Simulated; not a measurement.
## SnSe2 (model cell, started as fluorite), mode at q = (0.25, -0.5, -0.25) of 114.5i cm⁻¹, pattern of space group no. 142: energy from the parent against largest atomic shift, fitted and tested on a withheld row

System: SnSe2 (model cell, started as fluorite), mode at q = (0.25, -0.5, -0.25) of 114.5i cm⁻¹, pattern of space group no. 142, 4 Sn and 8 Se in the cell. Cell as run: a = 6.756, b = 6.756, c = 8.274 Å, angles 65.9, 65.9, 90.0°, 12 atoms. From the study “SnSe2 (model cell, started as fluorite): a soft mode frozen in”.

Method: DFT PBEsol, scalar-relativistic, plane waves, PAW. Settings shared by all rows: cutoff 420 eV, Methfessel-Paxton occupations, smearing width 0.2 eV. Each path keeps the symmetry of its pattern, so a lower phase may lie along a pattern not tried. Spin-orbit coupling is left out, which can matter for the heavy elements here. A phonon run warned that its eigensolver left some bands unconverged in a pass. The starting cell was built on a prototype and not taken from a measurement, so the phase need not exist.

The table, with one value held back:

```tsv
largest atomic shift (Å)	energy from the parent (meV/atom)
0	0.00
0.04	-2.00
0.08	-7.99
0.14	?
0.22	-50.60
0.32	-79.84
0.45	-95.89
0.6	-75.49
```

What energy from the parent should the row at largest atomic shift = 0.14 Å hold? Fit a suitable law to the other rows.

**Law.** Measured from the parent, where it is zero, the energy is expanded in even powers of the amplitude, as for a mode whose two signs are alike. In symbols, E = c2 u² + c4 u⁴ + c6 u⁶, with energy from the parent in meV/atom.

**Fit.** Least squares on 6 rows gives c2 = -1245.05, c4 = 5032.71 and c6 = -5991.8.

```tsv
largest atomic shift (Å)	computed	fit	computed − fit
0.04	-2.00	-1.979	-0.021
0.08	-7.99	-7.764	-0.226
0.22	-50.60	-49.150	-1.450
0.32	-79.84	-81.155	1.315
0.45	-95.89	-95.505	-0.385
0.6	-75.49	-75.532	0.042
```

The quadratic term is negative, so the parent is unstable along this mode; the fit's minimum lies at u = 0.429 Å, 96 meV/atom down.

**Prediction.** At largest atomic shift = 0.14 Å the law predicts -22.515 meV/atom. The computed value is -23.73 meV/atom, 1.215 below the prediction (5.4 % of it). The row lies between fitted rows, so this is an interpolation. The miss is 1.5 times the rms residual of the fit, 0.820.

Measured cost of this study's runs, whether or not they are used above (PBEsol, SnSe2, cutoff 420 eV), all on 4 threads of Arm Neoverse V1, shared host:

| run | atoms | k-mesh | q-mesh | runs | wall time |
| --- | --- | --- | --- | --- | --- |
| SCF | 3 | 6×6×6 | – | 1 | 0.68 s |
| cell relaxation | 3 | 6×6×6 | – | 1 | 3.3 s |
| cell relaxation | 3 | 12×12×12 | – | 2 | 5 to 8.8 s each |
| DFPT phonons | 3 | 12×12×12 | – | 1 | 28 s |
| DFPT phonons | 3 | 12×12×12 | 4×4×4 | 1 | 27 min |
| SCF | 6 | 8×8×6 | – | 10 | 6.7 to 9.5 s each |
| cell relaxation | 6 | 8×8×6 | – | 1 | 3.5 min |
| cell relaxation | 6 | 10×10×4 | – | 1 | 56 s |
| DFPT phonons | 6 | 10×10×4 | – | 1 | 3.2 min |
| SCF | 12 | 6×6×6 | – | 9 | 13 to 20 s each |

[Logs are printed without paths, hosts, clocks, repeated set-up lines and the standing remarks that a program may print on its own settings, such as how far it seeks lower states.]

[Hosts, paths, dates, database ids (printed as entryN), source tags and the programs' standing remarks are cut or masked in the printed files.]
